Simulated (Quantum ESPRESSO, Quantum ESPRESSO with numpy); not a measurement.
# Carriers in NaAgBr2 (invented, started as alpha-NaFeO2)

Wanted: the gap, valleys, effective masses and constant-relaxation-time transport of NaAgBr2 (invented, started as alpha-NaFeO2).

Calculated with Quantum ESPRESSO 7.5; DFT PBEsol, scalar-relativistic, plane waves, GBRV ultrasoft pseudopotentials.

Most raw output is cut from this account.

## (1) The structure

The structure is trigonal, space group R-3m (No. 166). Conventional cell: a = 4.306 Å, b = 4.306 Å, c = 21.096 Å, α = 90.00°, β = 90.00°, γ = 120.00°. Na has 6 Br at 3.04 Å nearest. Nearest to Ag lie 6 Br at 3.04 Å. Br has 3 Na at 3.04 Å and 3 Ag at 3.04 Å nearest. Farther neighbours and most contacts between anions are not listed.

## (2) A first look on a coarse mesh

A cheap first run: it tells metal from semiconductor and sets the mesh and the occupations of what follows.

Input file probe.in:

```
&CONTROL
  calculation = 'scf'
  prefix      = 'x'
  outdir      = './tmp'
  pseudo_dir  = './pseudo'
  tprnfor     = .true.
  tstress     = .true.
  verbosity   = 'high'
/
&SYSTEM
  ibrav       = 0
  nat         = 4
  ntyp        = 3
  ecutwfc     = 45.0
  ecutrho     = 270.0
  occupations = 'smearing'
  smearing    = 'gaussian'
  degauss     = 0.01
/
&ELECTRONS
  conv_thr         = 1.0d-07
  mixing_beta      = 0.7
  electron_maxstep = 100
/
ATOMIC_SPECIES
 Na     22.9898  Na.upf
 Ag    107.8682  Ag.upf
 Br     79.9040  Br.upf
CELL_PARAMETERS angstrom
     2.153140027    1.243115974    7.032126000
    -2.153140027    1.243115974    7.032126000
     0.000000000   -2.486231948    7.032126000
ATOMIC_POSITIONS crystal
 Na     0.000000000   0.000000000   0.000000000
 Ag     0.500000000   0.500000000   0.500000000
 Br     0.250000000   0.250000000   0.250000000
 Br     0.750000000   0.750000000   0.750000000
K_POINTS automatic
 6 6 6 0 0 0
```

The run is started by

```bash
> OMP_NUM_THREADS=1 mpirun -n 4 pw.x -nk 4 -in probe.in > probe.out
```

Run time: 29 s. Hardware: 4 MPI ranks of Arm Neoverse V2, shared host; peak memory 0.17 GiB; 1.9 min of CPU time.

This step gave:

```
free energy                  : -6421.7005 eV
energy per atom              : -1605.4251 eV
volume per atom              : 28.23 Å³
pressure                     : -3.807 GPa
gap on the ground-state mesh : 1.946 eV
```

Force by atom:

```
atom  x (eV/Å)  y (eV/Å)  z (eV/Å)   size
 Na1     0.000     0.000     0.000  0.000
 Ag2     0.000     0.000     0.000  0.000
 Br3     0.000     0.000    -0.440  0.440
 Br4     0.000     0.000     0.440  0.440
```

The cell starts stretched (-3.8 GPa), and the mesh shows a gap of 1.95 eV.

## (3) Relaxing the structure

Band edges move by tens of meV for each per cent of volume, so cell and ions are relaxed before anything is read from the bands.

Input file relax.in:

```
&CONTROL
  calculation   = 'vc-relax'
  prefix        = 'x'
  outdir        = './tmp'
  pseudo_dir    = './pseudo'
  tprnfor       = .true.
  tstress       = .true.
  forc_conv_thr = 2.0d-05
  etot_conv_thr = 1.0d-07
  nstep         = 40
/
&SYSTEM
  ibrav       = 0
  nat         = 4
  ntyp        = 3
  ecutwfc     = 45.0
  ecutrho     = 270.0
  occupations = 'fixed'
  nbnd        = 23
/
&ELECTRONS
  conv_thr         = 1.0d-11
  mixing_beta      = 0.7
  electron_maxstep = 100
/
&IONS
/
&CELL
  press_conv_thr = 0.1
/
ATOMIC_SPECIES
 Na     22.9898  Na.upf
 Ag    107.8682  Ag.upf
 Br     79.9040  Br.upf
CELL_PARAMETERS angstrom
     2.153140027    1.243115974    7.032126000
    -2.153140027    1.243115974    7.032126000
     0.000000000   -2.486231948    7.032126000
ATOMIC_POSITIONS crystal
 Na     0.000000000   0.000000000   0.000000000
 Ag     0.500000000   0.500000000   0.500000000
 Br     0.250000000   0.250000000   0.250000000
 Br     0.750000000   0.750000000   0.750000000
K_POINTS automatic
 6 6 6 0 0 0
```

The run is started by

```bash
> OMP_NUM_THREADS=1 mpirun -n 4 pw.x -nk 4 -in relax.in > relax.out
```

It took 12 min on 4 MPI ranks; peak memory 0.17 GiB; 50 min of CPU time.

Relaxation path:

| step | energy less that of the first step (eV) | largest force (eV/Å) | volume (Å³) |
| --- | --- | --- | --- |
| 1 | 0.0000 | 0.4448 | 112.93 |
| 2 | -0.0585 | 0.4183 | 110.74 |
| 3 | -0.1348 | 0.3687 | 107.51 |
| 4 | -0.2189 | 0.2687 | 102.82 |
| 5 | -0.2600 | 0.0467 | 96.16 |
| 6 | -0.2617 | 0.0834 | 97.27 |
| 7 | -0.2622 | 0.0768 | 97.32 |
| 8 | -0.2628 | 0.0668 | 97.39 |
| 9 | -0.2636 | 0.0518 | 97.48 |
| 10 | -0.2645 | 0.0292 | 97.62 |
| 11 | -0.2653 | 0.0042 | 97.83 |
| 12 | -0.2654 | 0.0167 | 97.91 |
| 13 | -0.2654 | 0.0186 | 97.92 |
| 14 | -0.2654 | 0.0190 | 97.92 |
| 15 | -0.2655 | 0.0179 | 97.91 |
| 16 | -0.2656 | 0.0144 | 97.87 |
| 17 | -0.2657 | 0.0069 | 97.79 |
| 18 | -0.2657 | 0.0016 | 97.75 |
| 19 | -0.2657 | 0.0006 | 97.74 |
| 20 | -0.2657 | 0.0000 | 97.74 |
| 21 | -0.2548 | 0.0004 | 97.74 |

| conventional cell, symmetrised | before | after | change |
| --- | --- | --- | --- |
| a (Å) | 4.306 | 4.145 | -3.7 % |
| b (Å) | 4.306 | 4.145 | -3.7 % |
| c (Å) | 21.096 | 19.704 | -6.6 % |
| volume (Å³/atom) | 28.23 | 24.43 | -13.5 % |

The atoms that moved most (Å, as changes of fractional coordinates times the final cell):

```csv
atom,dx,dy,dz,length
Br4,0.000,0.000,0.092,0.092
Br3,0.000,0.000,-0.092,0.092
```

The relaxed structure:

```xyz
4
Lattice="2.0726 1.1966 6.5680 -2.0726 1.1966 6.5680 0.0000 -2.3932 6.5680" Properties=species:S:1:pos:R:3 pbc="T T T"
Na    0.0000    0.0000    0.0000
Ag    0.0000    0.0000    9.8520
Br    0.0000    0.0000    4.8336
Br    0.0000    0.0000   14.8704
```

This step gave:

| Property | Result |
| --- | --- |
| free energy | -6421.9552 eV |
| energy per atom | -1605.4888 eV |
| volume per atom | 24.43 Å³ |
| pressure | -0.1823 GPa |
| gap on the ground-state mesh | 1.993 eV |

The relaxation ends with a largest force of 3.9e-4 eV/Å.

## (4) Ground state

The self-consistent density of the unstrained cell, on which its band runs build.

Input file scf.in:

```
&CONTROL
  calculation = 'scf'
  prefix      = 'x'
  outdir      = './tmp'
  pseudo_dir  = './pseudo'
  tprnfor     = .true.
  tstress     = .true.
/
&SYSTEM
  ibrav       = 0
  nat         = 4
  ntyp        = 3
  ecutwfc     = 45.0
  ecutrho     = 270.0
  occupations = 'fixed'
  nbnd        = 23
/
&ELECTRONS
  conv_thr         = 1.0d-12
  mixing_beta      = 0.7
  electron_maxstep = 100
/
ATOMIC_SPECIES
 Na     22.9898  Na.upf
 Ag    107.8682  Ag.upf
 Br     79.9040  Br.upf
CELL_PARAMETERS angstrom
     2.072593190    1.196612236    6.568019842
    -2.072593190    1.196612236    6.568019842
     0.000000000   -2.393224472    6.568019842
ATOMIC_POSITIONS crystal
 Na     0.000000000   0.000000000   0.000000000
 Ag     0.500000000   0.500000000   0.500000000
 Br     0.245311784   0.245311784   0.245311784
 Br     0.754688216   0.754688216   0.754688216
K_POINTS automatic
 6 6 6 0 0 0
```

The run is started by

```bash
> OMP_NUM_THREADS=1 mpirun -n 4 pw.x -nk 4 -in scf.in > scf.out
```

The job ended after 53 s (4 MPI ranks; peak memory 0.15 GiB; 3.5 min of CPU time).

At this level the gap is 1.99 eV on the k-mesh of the self-consistent run, which can miss the band edges.

## (5) Bands over the whole zone

A mesh of 12×12×12 points at fixed density shows where the extrema lie and feeds the interpolation.

nscf.in, as its differences from scf.in of step 4:

```diff
@@ -1,3 +1,4 @@
 &CONTROL
-  calculation = 'scf'
+  verbosity = 'high'
+  calculation = 'nscf'
   prefix      = 'x'
@@ -5,6 +6,5 @@
   pseudo_dir  = './pseudo'
-  tprnfor     = .true.
-  tstress     = .true.
 /
 &SYSTEM
+  nbnd = 31
   ibrav       = 0
@@ -15,5 +15,6 @@
   occupations = 'fixed'
-  nbnd        = 23
 /
 &ELECTRONS
+  diago_full_acc = .true.
+  diago_thr_init = 1.0d-9
   conv_thr         = 1.0d-12
@@ -36,2 +37,2 @@
 K_POINTS automatic
- 6 6 6 0 0 0
+ 12 12 12 0 0 0
```

The run is started by

```bash
> OMP_NUM_THREADS=1 mpirun -n 4 pw.x -nk 4 -in nscf.in > nscf.out
```

The job ended after 3 min (4 MPI ranks; peak memory 0.11 GiB).

Numbers from this step:

```yaml
gap_on_the_band_mesh: 1.993 eV
```

## (6) Bands along a path

The levels are followed along a path through the zone.

A path through the symmetry points, for the eye.

bands.in, as its differences from nscf.in of step 5:

```diff
@@ -2,3 +2,3 @@
   verbosity = 'high'
-  calculation = 'nscf'
+  calculation = 'bands'
   prefix      = 'x'
@@ -36,3 +36,12 @@
  Br     0.754688216   0.754688216   0.754688216
-K_POINTS automatic
- 12 12 12 0 0 0
+K_POINTS crystal
+ 59
+   0.000000000  0.000000000  0.000000000 1
+   0.062500000  0.062500000  0.062500000 1
+   0.125000000  0.125000000  0.125000000 1
+   0.187500000  0.187500000  0.187500000 1
+   0.250000000  0.250000000  0.250000000 1
+   0.312500000  0.312500000  0.312500000 1
+   0.375000000  0.375000000  0.375000000 1
+   0.437500000  0.437500000  0.437500000 1
+      [... 51 more points cut here ...]
```

The run is started by

```bash
> OMP_NUM_THREADS=1 mpirun -n 4 pw.x -nk 4 -in bands.in > bands.out
```

Elapsed: 59 s, on 4 MPI ranks; peak memory 0.11 GiB.

Electronic bands along the path, in eV, zero at the Fermi or highest occupied level of the dense run; v1 is the highest filled band, c1 the lowest empty one:

```
     point     v4     v3     v2     v1    c1    c2    c3    c4
         Γ  -1.31  -1.15  -0.11  -0.11  1.99  4.38  7.49  7.49
   halfway  -1.38  -1.38  -0.05  -0.05  2.67  4.38  7.65  7.65
         T  -1.45  -1.45   0.00   0.00  3.51  4.18  7.27  7.86
   halfway  -1.52  -1.33  -0.69  -0.24  4.24  5.50  6.80  7.27
        H2  -1.62  -1.57  -0.52  -0.38  4.46  5.88  6.66  7.16
jump to H0  -1.62  -1.57  -0.52  -0.38  4.46  5.88  6.66  7.16
   halfway  -1.72  -1.53  -0.50  -0.44  4.57  6.55  6.81  6.90
         L  -1.89  -1.69  -0.52  -0.24  4.18  5.43  6.96  7.19
   halfway  -1.46  -1.36  -0.49  -0.25  3.79  5.37  6.44  7.88
         Γ  -1.31  -1.15  -0.11  -0.11  1.99  4.38  7.49  7.49
   halfway  -1.62  -1.28  -0.58  -0.17  4.16  5.55  6.35  7.92
        S0  -1.60  -1.58  -0.51  -0.41  4.48  6.15  6.47  7.20
jump to S2  -1.60  -1.58  -0.51  -0.41  4.48  6.15  6.47  7.20
   halfway  -1.73  -1.65  -0.32  -0.21  3.81  5.20  6.62  6.98
         F  -1.89  -1.74  -0.10  -0.07  3.37  4.56  6.47  7.75
   halfway  -1.56  -1.42  -0.27  -0.17  3.74  4.86  6.61  7.92
         Γ  -1.31  -1.15  -0.11  -0.11  1.99  4.38  7.49  7.49
```

On this path the gap is indirect, 1.99 eV, with the valence top at T and the conduction bottom at Γ. The least direct gap is 2.10 eV.

## (7) Curvature at the band edges

The curvature is taken from levels at small steps around each extremum, in 13 directions and at two step lengths.

Changes to bands.in since step 6:

```diff
@@ -37,11 +37,11 @@
 K_POINTS crystal
- 59
+ 159
    0.000000000  0.000000000  0.000000000 1
-   0.062500000  0.062500000  0.062500000 1
-   0.125000000  0.125000000  0.125000000 1
-   0.187500000  0.187500000  0.187500000 1
-   0.250000000  0.250000000  0.250000000 1
-   0.312500000  0.312500000  0.312500000 1
-   0.375000000  0.375000000  0.375000000 1
-   0.437500000  0.437500000  0.437500000 1
-      [... 51 more points cut here ...]
+   0.002638908 -0.002638908  0.000000000 1
+   0.001523574  0.001523574 -0.003047148 1
+   0.008362663  0.008362663  0.008362663 1
+   0.002943319 -0.000788660 -0.002154659 1
+   0.000788660 -0.002943319  0.002154659 1
+   0.007779285  0.004047306  0.005913295 1
+  -0.004047306 -0.007779285 -0.005913295 1
+      [... 151 more points cut here ...]
```

It took 2.9 min on 4 MPI ranks; peak memory 0.11 GiB; 12 min of CPU time.

Numbers from this step:

| Item | Value |
| --- | --- |
| gap | 1.993 eV |
| least direct gap at the extrema | 2.102 eV |

Principal masses from central differences at 0.008 and 0.03 1/Å; none where several bands meet, where no mass tensor could be fitted or where the gap at the point is too small for a parabola; 0.04 and 0.08 1/Å away from Γ, extrapolated to zero step, since the plane-wave count jumps with k. Band extrema:

| band | point | k1 | k2 | k3 | valleys in the zone | degeneracy | E - E_VBM (eV) | direct gap there (eV) | m1 (m_e) | m2 (m_e) | m3 (m_e) | DOS mass of one valley (m_e) | conductivity mass (m_e) | non-parabolicity (1/eV) |
| --- | --- | --- | --- | --- | --- | --- | --- | --- | --- | --- | --- | --- | --- | --- |
| conduction | Γ | 0 | 0 | 0 | 1 | 1 | 1.993 | 2.102 | 0.249 | 0.249 | 0.253 | 0.25 | 0.25 | - |
| valence | T | 0.5 | 0.5 | 0.5 | 1 | 2 | 0 | 3.514 | - | - | - | - | - | - |
| valence | F | 0 | -0.5 | 0.5 | 3 | 1 | -0.0743 | 3.441 | 0.592 | 2.14 | 9.79 | 2.32 | 1.33 | - |

Cartesian directions of the cell. Directional masses, by row:

```csv
band,point,branch from the edge,offset from the edge (eV),m along 100 (m_e),m along 010 (m_e),m along 001 (m_e),m along 110 (m_e),m along 101 (m_e),m along 011 (m_e),m along 111 (m_e)
conduction,Γ,1,0,0.249,0.249,0.253,0.249,0.251,0.251,0.25
valence,T,1,0,3.08,3.07,3.55,3.07,3.29,3.27,3.23
valence,T,2,0,0.418,0.418,3.55,0.418,0.747,0.748,0.591
valence,F,1,0,1.97,0.773,2.16,4.53,2.37,1.23,4.09
valence,F,2,0.0224,1.45,1.71,0.775,1.38,0.575,0.717,0.59
```

Band alignment, in eV, zero at the valence-band maximum:

|  | energy (eV) |
| --- | --- |
| conduction Γ | 1.99 |
| valence T | 0.00 |
| valence T | 0.00 |
| valence F | -0.07 |
| valence F | -0.10 |

The refined gap is 1.993 eV, within a few meV of the value on the ground-state mesh.

## (8) Transport from the interpolated bands

Boltzmann transport with one relaxation time: doping only moves the chemical potential, and τ drops out of the Seebeck and Hall coefficients.

This step: DFT PBEsol, scalar-relativistic, plane waves, GBRV ultrasoft pseudopotentials (Quantum ESPRESSO with numpy post-processing).

This step gave:

```yaml
hole_density_of_states_mass_at_300_k: 4.31 m_e, all valleys
electron_density_of_states_mass_at_300_k: 0.252 m_e, all valleys; rough where light
gap_used: 1.993 eV
```

[end of part 1 of 2]

[Launcher and loader lines and one remark on files are left out of these logs.]

[Logs are printed without paths, hosts, clocks, repeated set-up lines and the standing remarks that a program may print on its own settings, such as how far it seeks lower states.]

[Hosts, paths, dates, database ids (printed as entryN), source tags and the programs' standing remarks are cut or masked in the printed files.]
